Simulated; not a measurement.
**MgSnO3 (model cell, started as cubic perovskite with Sn in the octahedra): a soft mode frozen in**

Wanted: the energy along a soft mode of MgSnO3 (model cell, started as cubic perovskite with Sn in the octahedra) and the structure at the end.

Calculated with an electronic-structure code; DFT PBEsol, scalar-relativistic, plane waves, PAW; PAW set soft_1.

Most raw output is cut from this account.

The structure was built from a prototype and need not be the compound's stable phase.

**1. Set-up**

Symmetry: Pm-3m, No. 221, cubic system. The conventional cell has a = 3.986 Å, b = 3.986 Å, c = 3.986 Å, α = 90.00°, β = 90.00°, γ = 90.00°. Nearest to Mg lie 12 O at 2.82 Å. Sn has 6 O at 1.99 Å nearest. Nearest to O lie 2 Sn at 1.99 Å. Farther neighbours and most contacts between anions are not listed.

**2. Response at finite wavevector**

The cell comes from relaxations at this level that are not shown. Stability and thermal properties need the whole zone. Linear response on a 2×2×2 q mesh gives force constants as far as a supercell of that size would, and the tensors from the zone-centre run are typed in so that the long-range dipole term is interpolated apart.

Input file input.yaml:

```yaml
crystal:
  lattice:
    - [3.9858775945, 0.0, 0.0]
    - [0.0, 3.9858775945, 0.0]
    - [0.0, 0.0, 3.9858775945]
  atoms:
    - { symbol: Mg, position: [0.0, 0.0, 0.0] }
    - { symbol: Sn, position: [0.5, 0.5, 0.5] }
    - { symbol: O, position: [0.5, 0.5, 0.0] }
    - { symbol: O, position: [0.5, 0.0, 0.5] }
    - { symbol: O, position: [0.0, 0.5, 0.5] }
kpoints:
  mp_grid: { grid: [12, 12, 12] }
hamiltonian:
  xc: pbesol
  pseudopotentials: { kind: paw, paw: { folder: soft_1 }, xc_functional: pbe }
scf:
  occupations: { method: fixed }
output:
  eigenvalues: true
phonons:
  method: dfpt
  qmesh: [2, 2, 2]
  temperatures: { t_max: 1000, t_step: 50 }
  qpath:
    path:
      - [[0.0, 0.0, 0.0], [0.0, 0.5, 0.0], [0.5, 0.5, 0.0], [0.0, 0.0, 0.0], [0.5, 0.5, 0.5], [0.0, 0.5, 0.0]]
      - [[0.5, 0.5, 0.5], [0.5, 0.5, 0.0]]
    npoints: 10
  non_analytic_term:
    high_frequency_dielectric_tensor: [[4.2923, 0.0, 0.0], [0.0, 4.2923, 0.0], [0.0, 0.0, 4.2923]]
    born_effective_charges:
      - { species: Mg, tensor: [[2.6599, 0.0, 0.0], [0.0, 2.6599, 0.0], [0.0, 0.0, 2.6599]] }
      - { species: Sn, tensor: [[3.9691, 0.0, 0.0], [0.0, 3.9691, 0.0], [0.0, 0.0, 3.9691]] }
      - { species: O, tensor: [[-1.7405, 0.0, 0.0], [0.0, -1.7405, 0.0], [0.0, 0.0, -3.1479]] }
      - { species: O, tensor: [[-1.7405, 0.0, 0.0], [0.0, -3.1479, 0.0], [0.0, 0.0, -1.7405]] }
      - { species: O, tensor: [[-3.1479, 0.0, 0.0], [0.0, -1.7405, 0.0], [0.0, 0.0, -1.7405]] }
    source: "zone-centre run at this cell"
```

Run with:

```sh
> dft run input.yaml --threads 8 --pin off --max-ram 16384MiB --backend cpu --events-out ev --progress --plain --runs-dir out
```

The job ended after 3.7 min (8 threads of Arm Neoverse V2, shared host; peak memory 1.6 GiB).

This step gave:

```
gap on the k-mesh                                       : 0.9736 eV
volume per atom                                         : 12.66 Å³
sum-rule residual before enforcement                    : 5.87e-5 eV/Å²
lowest frequency on the path                            : -325.5 cm⁻¹
point group                                             : m-3m
highest frequency on the path or at a solved wavevector : 891.3 cm⁻¹
highest optical mode at the zone centre (no LO-TO term) : 777.9 cm⁻¹
lowest optical zone-centre mode                         : -249.3 cm⁻¹
lowest mode on the q mesh (acoustic modes at Γ apart)   : -325.4 cm⁻¹
```

Frequencies (cm⁻¹) solved at each irreducible wavevector; negative means imaginary. Frequencies by wavevector, by row:

| q in reciprocal lattice units | star | mode 1 | mode 2 | mode 3 | mode 4 | mode 13 | mode 14 | mode 15 |
| --- | --- | --- | --- | --- | --- | --- | --- | --- |
| 0 0 0 | 1 | -249.3 | -249.3 | -249.3 | -189 | 777.9 | 777.9 | 777.9 |
| 0 0 -0.5 | 3 | -227.1 | -227.1 | -151.2 | -151.2 | 779.2 | 779.2 | 834.2 |
| 0 -0.5 -0.5 | 3 | -322.9 | -242.7 | -242.7 | -144.8 | 651.6 | 781.6 | 864.8 |
| -0.5 -0.5 -0.5 | 1 | -325.4 | -325.4 | -325.4 | -223.1 | 649.7 | 649.7 | 891.2 |

Interpolated from a 2×2×2 q mesh, rough between the solved points, with the LO-TO term (at Γ the limit along the path; where Γ stands inside the path, tables give the limit on arrival). The phonon branches at the labelled points (cm⁻¹):

| point | branch 1 | branch 2 | branch 3 | branch 4 | branch 12 | branch 13 | branch 14 | branch 15 |
| --- | --- | --- | --- | --- | --- | --- | --- | --- |
| Γ | -249 | -249 | -189 | -189 | 316 | 778 | 778 | 858 |
| halfway | -239 | -239 | -170 | -167 | 333 | 778 | 778 | 847 |
| X | -227 | -227 | -151 | -151 | 360 | 779 | 779 | 834 |
| halfway | -279 | -222 | -204 | -202 | 369 | 704 | 780 | 863 |
| M | -323 | -243 | -243 | -145 | 362 | 652 | 782 | 865 |
| halfway | -261 | -223 | -220 | -174 | 345 | 729 | 780 | 867 |
| Γ | -249 | -249 | -189 | -189 | 316 | 778 | 778 | 858 |
| halfway | -251 | -251 | -248 | -185 | 358 | 727 | 727 | 884 |
| R | -326 | -326 | -326 | -223 | 349 | 650 | 650 | 891 |
| halfway | -275 | -274 | -228 | -218 | 371 | 690 | 725 | 884 |
| X | -227 | -227 | -151 | -151 | 360 | 779 | 779 | 834 |
| jump to R | -326 | -326 | -326 | -223 | 349 | 650 | 650 | 891 |
| halfway | -324 | -272 | -272 | -208 | 359 | 651 | 709 | 887 |
| M | -323 | -243 | -243 | -145 | 362 | 652 | 782 | 865 |

Symmetry leaves 4 wavevectors to solve. The lowest mode among them, the acoustic zeros apart, lies at q = (-0.5, -0.5, -0.5) and is imaginary, 325.4i cm⁻¹, so the energy falls along it.

**3. The mode frozen in, largest atomic shift 0 Å**

The mode followed lies at q = (-0.5, -0.5, -0.5) with frequency 325.5i cm⁻¹ and is 3-fold degenerate, the softest among the wavevectors solved. At small amplitude the distorted cell has space group no. 140 by a symmetry search on the positions. The undistorted cell that holds it gives the zero of energy on the same k mesh.

System of this step: MgSnO3 (model cell, started as cubic perovskite with Sn in the octahedra). It takes space group Pm-3m (No. 221, cubic). Conventional cell: a = 3.986 Å, b = 3.986 Å, c = 3.986 Å, α = 90.00°, β = 90.00°, γ = 90.00°. Mg has 12 O at 2.82 Å nearest. Sn has 6 O at 1.99 Å nearest. O has 2 Sn at 1.99 Å nearest. Farther neighbours and most contacts between anions are not listed.

Input file input.yaml:

```yaml
crystal:
  lattice:
    - [3.9858775945, 3.9858775945, 0.0]
    - [3.9858775945, 0.0, 3.9858775945]
    - [3.9858775945, 0.0, -3.9858775945]
  atoms:
    - { symbol: Mg, position: [0.0, 0.0, 0.0] }
    - { symbol: Mg, position: [0.0, 0.5, 0.5] }
    - { symbol: Sn, position: [0.5, 0.25, 0.75] }
    - { symbol: Sn, position: [0.5, 0.75, 0.25] }
    - { symbol: O, position: [0.5, 0.0, 0.0] }
    - { symbol: O, position: [0.5, 0.5, 0.5] }
    - { symbol: O, position: [0.0, 0.5, 0.0] }
    - { symbol: O, position: [0.0, 0.0, 0.5] }
    - { symbol: O, position: [0.5, 0.0, 0.5] }
    - { symbol: O, position: [0.5, 0.5, 0.0] }
kpoints:
  mp_grid: { grid: [6, 6, 6] }
hamiltonian:
  xc: pbesol
  pseudopotentials: { kind: paw, paw: { folder: soft_1 }, xc_functional: pbe }
scf:
  occupations: { method: gaussian, width: 0.02 }
output:
  forces: true
  stress: true
  eigenvalues: true
```

Run time: 1.3 s. Hardware: 8 threads; peak memory 0.6 GiB.

This step gave:

```
pressure                         : -6.86e-4 GPa
gap on the k-mesh                : 0.9737 eV
energy from the undistorted cell : 0 meV/atom
```

At this level the gap is 0.97 eV on the k-mesh of the self-consistent run, which can miss the band edges.

**4. The mode frozen in, largest atomic shift 0.6 Å**

The atoms are moved along the unstable eigenvector, the largest shift by 0.6 Å, with the cell fixed.

input.yaml, the sections that differ from step 3:

```yaml
crystal:
  lattice:
    - [3.9858775945, 3.9858775945, 0.0]
    - [3.9858775945, 0.0, 3.9858775945]
    - [3.9858775945, 0.0, -3.9858775945]
  atoms:
    - { symbol: Mg, position: [0.0, 0.0, 0.0] }
    - { symbol: Mg, position: [0.0, 0.5, 0.5] }
    - { symbol: Sn, position: [0.5, 0.25, 0.75] }
    - { symbol: Sn, position: [0.5, 0.75, 0.25] }
    - { symbol: O, position: [0.5, 0.0752657333, 0.0752657333] }
    - { symbol: O, position: [0.5, 0.4247342667, 0.4247342667] }
    - { symbol: O, position: [0.0, 0.5, 0.0] }
    - { symbol: O, position: [0.0, 0.0, 0.5] }
    - { symbol: O, position: [0.5, -0.0752657333, 0.5752657333] }
    - { symbol: O, position: [0.5, 0.5752657333, -0.0752657333] }
# kpoints, hamiltonian, scf, output: as in step 3
```

Elapsed: 1.9 s, on 8 threads; peak memory 0.65 GiB; 13 s of CPU time.

This step gave:

* pressure: -8.229 GPa
* gap on the k-mesh: 1.355 eV
* energy from the undistorted cell: -237.4 meV/atom

The energy, extrapolated to zero smearing, is -237.43 meV/atom against the undistorted cell.

The run ends at a pressure of -8.23 GPa, with forces up to 0.70 eV/Å.

**5. Energy along the mode, all amplitudes (two of the runs are shown above)**

An imaginary frequency means negative curvature, so the energy should fall and then rise again as anharmonic terms take over.

This step gave:

```yaml
depth_at_the_lowest_point_sampled: 237.4 meV/atom
largest_atomic_shift_at_that_point: 0.6 Å
```

Energy from the parent against largest atomic shift:

| largest atomic shift (Å) | energy from the parent (meV/atom) |
| --- | --- |
| 0.000 | 0 |
| 0.040 | -1.99 |
| 0.080 | -7.87 |
| 0.140 | -23.4 |
| 0.220 | -54.7 |
| 0.320 | -105 |
| 0.450 | -175 |
| 0.600 | -237 |

Displacement at unit largest shift by atom:

| atom | x (Å) | y (Å) | z (Å) | size |
| --- | --- | --- | --- | --- |
| Mg1 | 0.00 | 0.00 | 0.00 | 0.00 |
| Mg2 | 0.00 | 0.00 | 0.00 | 0.00 |
| Sn3 | 0.00 | 0.00 | 0.00 | 0.00 |
| Sn4 | 0.00 | 0.00 | 0.00 | 0.00 |
| O5 | 1.00 | 0.00 | 0.00 | 1.00 |
| O6 | -1.00 | 0.00 | 0.00 | 1.00 |
| O7 | 0.00 | 0.00 | 0.00 | 0.00 |
| O8 | 0.00 | 0.00 | 0.00 | 0.00 |
| O9 | 0.00 | 0.00 | -1.00 | 1.00 |
| O10 | 0.00 | 0.00 | 1.00 | 1.00 |

The lowest of the steps tried is the last one, at 0.6 Å, 237 meV/atom below the parent; the bottom of the well need not coincide with a step.

**6. Relaxation from the frozen mode**

Starting from the lowest point found, all atoms and the cell are let go, so that strain and other modes of the same symmetry can join in.

input.yaml, as its differences from that of step 4:

```diff
@@ -22,3 +22,3 @@
 scf:
-  occupations: { method: gaussian, width: 0.02 }
+  occupations: { method: fixed }
 output:
@@ -27 +27,6 @@
   eigenvalues: true
+relax:
+  adjacent_minimum: "off"
+  f_tol: 0.002
+  max_steps: 120
+  cell: { stress_tol: 0.03 }
```

Run time: 19 s. Hardware: 8 threads; peak memory 0.68 GiB; 2.3 min of CPU time.

Step by step:

| step | energy less that of the first step (eV) | largest force component (eV/Å) | pressure (GPa) | volume (Å³) |
| --- | --- | --- | --- | --- |
| 1 | 0.0000 | 0.7045 | -8.23 | 126.65 |
| 2 | -0.3712 | 0.4211 | 0.73 | 117.33 |
| 3 | -0.4137 | 0.1380 | -0.59 | 118.96 |
| 4 | -0.4198 | 0.0457 | -0.08 | 118.52 |
| 5 | -0.4206 | 0.0205 | -0.27 | 118.69 |
| 6 | -0.4213 | 0.0025 | 0.08 | 118.46 |
| 7 | -0.4212 | 0.0000 | 0.00 | 118.51 |
| 8* | -0.4087 | 0.0001 | -0.22 | 118.51 |
| 9 | -0.4092 | 0.0000 | 0.00 | 118.35 |
| 10* | -0.4088 | 0.0000 | 0.00 | 118.35 |

Relaxation steps marked * repeat the geometry before them on a plane-wave basis chosen anew for their cell, so energy and pressure can jump there.

Forces are held to the 16 operations that the run works with; a distortion that breaks them can't arise in this run.

| conventional cell, symmetrised | before | after | change |
| --- | --- | --- | --- |
| a (Å) | 5.637 | 5.494 | -2.5 % |
| b (Å) | 5.637 | 5.494 | -2.5 % |
| c (Å) | 7.972 | 7.842 | -1.6 % |
| volume (Å³/atom) | 12.66 | 11.84 | -6.6 % |

The atoms that moved most (Å, as changes of fractional coordinates times the final cell):

| atom | dx | dy | dz | length |
| --- | --- | --- | --- | --- |
| O6 | -0.112 | 0.000 | 0.000 | 0.112 |
| O9 | 0.000 | 0.000 | -0.112 | 0.112 |
| O10 | 0.000 | 0.000 | 0.112 | 0.112 |
| O5 | 0.112 | 0.000 | 0.000 | 0.112 |

This step gave:

| Item | Value |
| --- | --- |
| pressure | -0.003928 GPa |
| gap on the k-mesh | 1.610 eV |
| volume per atom | 11.84 Å³ |

The distorted start has space group I4/mcm; the relaxation ends in I4/mcm.

**7. The new phase in its own primitive cell**

The relaxed structure is symmetrised, reduced to its primitive cell and relaxed tightly, as its phonons need.

input.yaml, the sections that differ from step 6:

```yaml
crystal:
  lattice:
    - [-2.7470698359, 2.7470698359, 3.920773283]
    - [2.7470698359, -2.7470698359, 3.920773283]
    - [2.7470698359, 2.7470698359, -3.920773283]
  atoms:
    - { symbol: Mg, position: [0.75, 0.25, 0.5] }
    - { symbol: Mg, position: [0.25, 0.75, 0.5] }
    - { symbol: Sn, position: [0.0, 0.0, 0.0] }
    - { symbol: Sn, position: [0.5, 0.5, 0.0] }
    - { symbol: O, position: [0.6603542561, 0.1603542561, 0.8207085122] }
    - { symbol: O, position: [0.3396457439, 0.8396457439, 0.1792914878] }
    - { symbol: O, position: [0.75, 0.75, 0.0] }
    - { symbol: O, position: [0.25, 0.25, 0.0] }
    - { symbol: O, position: [0.1603542561, 0.3396457439, 0.5] }
    - { symbol: O, position: [0.8396457439, 0.6603542561, 0.5] }
relax:
  adjacent_minimum: "off"
  f_tol: 0.001
  max_steps: 60
  cell: { stress_tol: 0.01 }
# kpoints, hamiltonian, scf, output: as in step 6
```

The job ended after 4.6 s (8 threads; peak memory 0.64 GiB).

Little changed from the start: no atom moved by 0.005 Å and no cell edge by 0.1 %.

Numbers from this step:

```
pressure           : -0.003923 GPa
direct gap on mesh : 1.902 eV
```

The largest force component left is 0.029 meV/Å and the pressure is -0.004 GPa, within the tolerances set. The cell now holds 11.84 Å³/atom.

**8. Modes of the new phase, k-mesh 6×6×6**

A relaxed structure may still be a saddle point, so its zone-centre modes are computed. The response to a homogeneous field gives the Born charges and the dielectric tensor.

input.yaml, as its differences from that of step 7:

```diff
@@ -24,9 +24,6 @@
 output:
-  forces: true
-  stress: true
   eigenvalues: true
-relax:
-  adjacent_minimum: "off"
-  f_tol: 0.001
-  max_steps: 60
-  cell: { stress_tol: 0.01 }
+phonons:
+  method: dfpt
+  dielectric: true
+  rigid_motions: translations
```

Elapsed: 5.4 min, on 8 threads; peak memory 2.9 GiB.

This step gave:

| Property | Result |
| --- | --- |
| sum-rule residual before enforcement | 1.31e-4 eV/Å² |
| miss of the charge sum rule | 0.01348 e |
| estimated error of the dielectric tensor | 0.02557 |
| estimated error of the Born charges | 0.02737 e |
| point group | 4/mmm |
| highest optical mode at the zone centre (no LO-TO term) | 842.2 cm⁻¹ |
| lowest optical zone-centre mode | -288.4 cm⁻¹ |
| mean high-frequency dielectric constant | 4.318 |
| largest Born charge (third of the trace) | 4.032 e |
| top of the zone-centre spectrum with the field | 924.3 cm⁻¹ |

Without the LO-TO term. Patterns of degenerate modes are one choice out of their space. The modes at Γ (shares of kinetic energy by element, %) (negative means imaginary):

| mode | frequency (cm⁻¹) | symmetry | Mg % | Sn % | O % |
| --- | --- | --- | --- | --- | --- |
| 1 | -288.4 | Eg | 5 | 0 | 95 |
| 2 | -288.4 | Eg | 5 | 0 | 95 |
| 3 | -194.4 | Eu | 37 | 0 | 63 |
| 4 | -194.4 | Eu | 37 | 0 | 63 |
| 5 | -77.0 | Eg | 76 | 0 | 24 |
| 6 | -77.0 | Eg | 76 | 0 | 24 |
| 7 | -69.9 | A2u | 76 | 1 | 22 |
| 8 | 0.0 | acoustic | 13 | 62 | 25 |
| 9 | 0.0 | acoustic | 13 | 62 | 25 |
| 10 | 0.0 | acoustic | 13 | 62 | 25 |
| 11 | 130.9 | B2g | 99 | 0 | 1 |
| 12 | 203.2 | Eu | 46 | 28 | 26 |
| 13 | 203.2 | Eu | 46 | 28 | 26 |
| 14 | 219.4 | Eu | 3 | 62 | 36 |
| 15 | 219.4 | Eu | 3 | 62 | 36 |
| 16 | 223.9 | B1u | 0 | 0 | 100 |
| 17 | 282.8 | A2u | 11 | 29 | 60 |
| 18 | 311.3 | Eu | 1 | 43 | 56 |
| 19 | 311.3 | Eu | 1 | 43 | 56 |
| 20 | 327.0 | A1u | 0 | 100 | 0 |
| 21 | 360.1 | Eg | 19 | 0 | 81 |
| 22 | 360.1 | Eg | 19 | 0 | 81 |
| 23 | 434.7 | A1g | 0 | 0 | 100 |
| 24 | 498.1 | B1g | 0 | 0 | 100 |
| 25 | 517.4 | B2g | 1 | 0 | 99 |
| 26 | 570.3 | A2g | 0 | 0 | 100 |
| 27 | 624.9 | Eu | 0 | 5 | 95 |
| 28 | 624.9 | Eu | 0 | 5 | 95 |
| 29 | 841.2 | A2u | 0 | 8 | 92 |
| 30 | 842.2 | A2g | 0 | 0 | 100 |

Displacements in mode 2 (-288.4 cm⁻¹), the largest set to 1:
```
Mg1 -0.01 -0.23  0.00
Mg2  0.01  0.23  0.00
Sn3  0.00  0.00  0.00
Sn4  0.00  0.00  0.00
O5   0.00  0.00  0.57
O6   0.00  0.00 -0.57
O7   0.04 -1.00  0.00
O8  -0.04  1.00  0.00
O9   0.00  0.00 -0.53
O10  0.00  0.00  0.53
```

Displacements in mode 20 (327.0 cm⁻¹), the largest set to 1:
```
Mg1  0.00  0.00  0.00
Mg2  0.00  0.00  0.00
Sn3  0.00  0.00 -1.00
Sn4  0.00  0.00  1.00
O5   0.00  0.00  0.00
O6   0.00  0.00  0.00
O7   0.00  0.00  0.00
O8   0.00  0.00  0.00
O9   0.00  0.00  0.00
O10  0.00  0.00  0.00
```

Optical modes at the zone centre, without and with the macroscopic field of the longitudinal modes; each column is sorted by frequency, so a row need not hold one and the same mode. Modes with and without the field, by row:

| rank among optical modes | no field (cm⁻¹) | q along (1, 0, 0) (cm⁻¹) | q along (0, 0, 1) (cm⁻¹) |
| --- | --- | --- | --- |
| 1 | -288.4 | -288.4 | -288.4 |
| 2 | -288.4 | -288.4 | -288.4 |
| 3 | -194.4 | -194.4 | -194.4 |
| 4 | -194.4 | -77 | -194.4 |
| 5 | -77 | -77 | -77 |
| 6 | -77 | -69.9 | -77 |
| 7 | -69.9 | 76.9 | 130.9 |
| 8 | 130.9 | 130.9 | 203.2 |
| 9 | 203.2 | 203.2 | 203.2 |
| 10 | 203.2 | 203.5 | 209.4 |
| 11 | 219.4 | 219.4 | 219.4 |
| 12 | 219.4 | 223.9 | 219.4 |
| 13 | 223.9 | 245.3 | 223.9 |
| 14 | 282.8 | 282.8 | 311.3 |
| 15 | 311.3 | 311.3 | 311.3 |
| 16 | 311.3 | 327 | 327 |
| 17 | 327 | 360.1 | 360.1 |
| 18 | 360.1 | 360.1 | 360.1 |
| 19 | 360.1 | 402.6 | 400.6 |
| 20 | 434.7 | 434.7 | 434.7 |
| 21 | 498.1 | 498.1 | 498.1 |
| 22 | 517.4 | 517.4 | 517.4 |
| 23 | 570.3 | 570.3 | 570.3 |
| 24 | 624.9 | 624.9 | 624.9 |
| 25 | 624.9 | 713.3 | 624.9 |
| 26 | 841.2 | 841.2 | 842.2 |
| 27 | 842.2 | 842.2 | 924.3 |

Born charge (rows field, columns displacement) (e), principal values of the symmetric part by kind of site:

| atom | atoms with these values | low | middle | high | mean |
| --- | --- | --- | --- | --- | --- |
| Mg1 | 2 | 2.34 | 2.34 | 2.54 | 2.41 |
| Sn3 | 2 | 4.02 | 4.02 | 4.05 | 4.03 |
| O5 | 4 | -2.88 | -1.78 | -1.73 | -2.13 |
| O7 | 2 | -3.14 | -1.71 | -1.71 | -2.18 |

In full for O5:

```
-2.33  0.55  0.00
 0.55 -2.33  0.00
 0.00  0.00 -1.73
```

High-frequency dielectric tensor:

```
4.38 0.00 0.00
0.00 4.38 0.00
0.00 0.00 4.19
```

Transverse modes; imaginary modes are left out. Lines of the infrared spectrum (strongest = 100):

| position (cm⁻¹) | relative intensity |
| --- | --- |
| 131 | 0.0 |
| 203 | 0.4 |
| 219 | 23 |
| 224 | 0.0 |
| 283 | 25 |
| 311 | 58 |
| 327 | 0.0 |
| 360 | 0.0 |
| 435 | 0.0 |
| 498 | 0.0 |
| 517 | 0.0 |
| 570 | 0.0 |
| 625 | 100 |
| 841 | 71 |
| 842 | 0.0 |

Before it was imposed, the acoustic sum rule was missed by 1.3e-4 eV/Å² and the charge sum rule by 0.013 e. Small misses are needed for a sound result but don't prove that mesh and cutoff are converged. The lowest optical mode is imaginary, 288.4i cm⁻¹, so the energy falls along it.

The log warns of the k mesh: “the force constants stand on the 6×6×6 k-mesh, whose period is 13.83 times the interband length at k = (0.0000, 0.0000, 0.0000), direct gap 1.902 eV, under 14: take them and everything formed from them as unconverged”.

**9. Results**

```yaml
unstable_mode_of_the_parent: q = (-0.5, -0.5, -0.5), 326i cm⁻¹
depth_at_the_lowest_point_sampled: 237 meV/atom
largest_atomic_shift_at_that_point: 0.6 Å
space_group_reached_within_0p01_a: I4/mcm
energy_gained_over_the_parent_first_relaxation_on_the_mesh_of_the_frozen_mode: 278 meV/atom
volume_per_atom_phase_reached: 11.8 Å³
gap_on_the_k_mesh_phase_reached: 1.61 eV
lowest_optical_zone_centre_mode_phase_reached: -288 cm⁻¹
highest_optical_mode_at_the_zone_centre_no_lo_to_term_phase_reached: 842 cm⁻¹
```

In words: Along this mode the structure falls into I4/mcm, 278 meV/atom below the parent. At the parent's cell the well is 237.4 meV/atom deep on the steps tried, with its lowest point at a shift of 0.6 Å. That is the last step tried, so the steps alone don't bracket the bottom of the well. Relaxing atoms and cell changes the gain by +40.88 meV/atom against the lowest step (energies at zero smearing). The new phase still has an imaginary mode at the zone centre of its cell, so it is a saddle point on the way to a lower structure. Of the 4 patterns followed to their end from this parent, this one ends 238 meV/atom above the lowest, R-3c. Each path keeps the symmetry of its pattern, so a lower phase may lie along a pattern not tried. With the field response the log warns that the k mesh is coarse for the force constants too, so the frequencies may not be converged. The q mesh stands for a supercell only 8.0 Å across, so branches between the solved wavevectors are rough. Spin-orbit coupling is left out, which can matter for the heavy elements here. The PAW files were made for PBE and serve the other functionals too. The starting cell was built on a prototype and not taken from a measurement, so the phase need not exist.

[Logs are printed without paths, hosts, clocks, repeated set-up lines and the standing remarks that a program may print on its own settings, such as how far it seeks lower states.]

[Hosts, paths, dates, database ids (printed as entryN), source tags and the programs' standing remarks are cut or masked in the printed files.]
